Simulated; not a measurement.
## CaSiS3 (model cell, started as cubic perovskite with Si in the octahedra), mode at q = (-0.5, -0.5, -0.5) of 181.9i cm⁻¹, pattern of space group no. 140: energy from the parent against largest atomic shift, fitted and tested on a withheld row

System: CaSiS3 (model cell, started as cubic perovskite with Si in the octahedra), mode at q = (-0.5, -0.5, -0.5) of 181.9i cm⁻¹, pattern of space group no. 140, 2 Ca, 2 Si and 6 S in the cell. Cell as run: a = 6.393, b = 6.393, c = 6.393 Å, angles 90.0, 60.0, 60.0°, 10 atoms. From the study “CaSiS3 (model cell, started as cubic perovskite with Si in the octahedra): following an unstable mode”.

Method: DFT LDA, scalar-relativistic, plane waves, PAW; PAW set soft_1. Settings shared by all rows: cutoff 420 eV, 8×8×8 k-mesh. Each path keeps the symmetry of its pattern, so a lower phase may lie along a pattern not tried. A phonon run warned that its eigensolver left some bands unconverged in a pass. The starting cell was built on a prototype and not taken from a measurement, so the phase need not exist.

Computed values, one withheld:

```
largest atomic shift (Å)  energy from the parent (meV/atom)
                       0                               0.00
                    0.04                                  ?
                    0.08                              -4.20
                    0.14                             -13.02
                    0.22                             -30.48
                    0.32                             -56.34
                    0.45                             -86.38
                     0.6                             -99.13
```

Q: Fit the rows given and predict the energy from the parent at largest atomic shift = 0.04 Å.

**Law.** Measured from the parent, where it is zero, the energy is expanded in even powers of the amplitude, as for a mode whose two signs are alike. In symbols, E = c2 u² + c4 u⁴ + c6 u⁶, with energy from the parent in meV/atom.

**Fit.** Least squares on 6 rows gives c2 = -700.14, c4 = 1571.16 and c6 = -1086.72.

```
largest atomic shift (Å)  computed      fit  computed − fit
                    0.08     -4.20   -4.417           0.217
                    0.14    -13.02  -13.127           0.107
                    0.22    -30.48  -30.329          -0.151
                    0.32    -56.34  -56.386           0.046
                    0.45    -86.38  -86.375          -0.005
                     0.6    -99.13  -99.130           0.000
```

The quadratic term is negative, so the parent is unstable along this mode; the fit's minimum lies at u = 0.591 Å, 99.2 meV/atom down.

**Prediction.** At largest atomic shift = 0.04 Å the law predicts -1.116 meV/atom. The computed value is -1.02 meV/atom, 0.096 above the prediction. The row lies between zero, where the law vanishes, and the first fitted row, so this is an interpolation. The miss is about equal to the rms residual of the fit, 0.118.

Measured cost of this study's runs, whether or not they are used above (LDA, CaSiS3, cutoff 420 eV), all on 4 threads of Arm Neoverse V1, shared host:

| run | atoms | k-mesh | q-mesh | runs | wall time |
| --- | --- | --- | --- | --- | --- |
| SCF | 5 | 4×4×4 | – | 1 | 0.55 s |
| cell relaxation | 5 | 4×4×4 | – | 1 | 1.8 s |
| cell relaxation | 5 | 8×8×8 | – | 2 | 3.9 to 4.9 s each |
| DFPT phonons | 5 | 8×8×8 | – | 1 | 27 s |
| DFPT phonons | 5 | 8×8×8 | 4×4×4 | 1 | 11 min |
| SCF | 10 | 8×8×8 | – | 8 | 4.1 to 8.7 s each |

[Logs are printed without paths, hosts, clocks, repeated set-up lines and the standing remarks that a program may print on its own settings, such as how far it seeks lower states.]

[Hosts, paths, dates, database ids (printed as entryN), source tags and the programs' standing remarks are cut or masked in the printed files.]
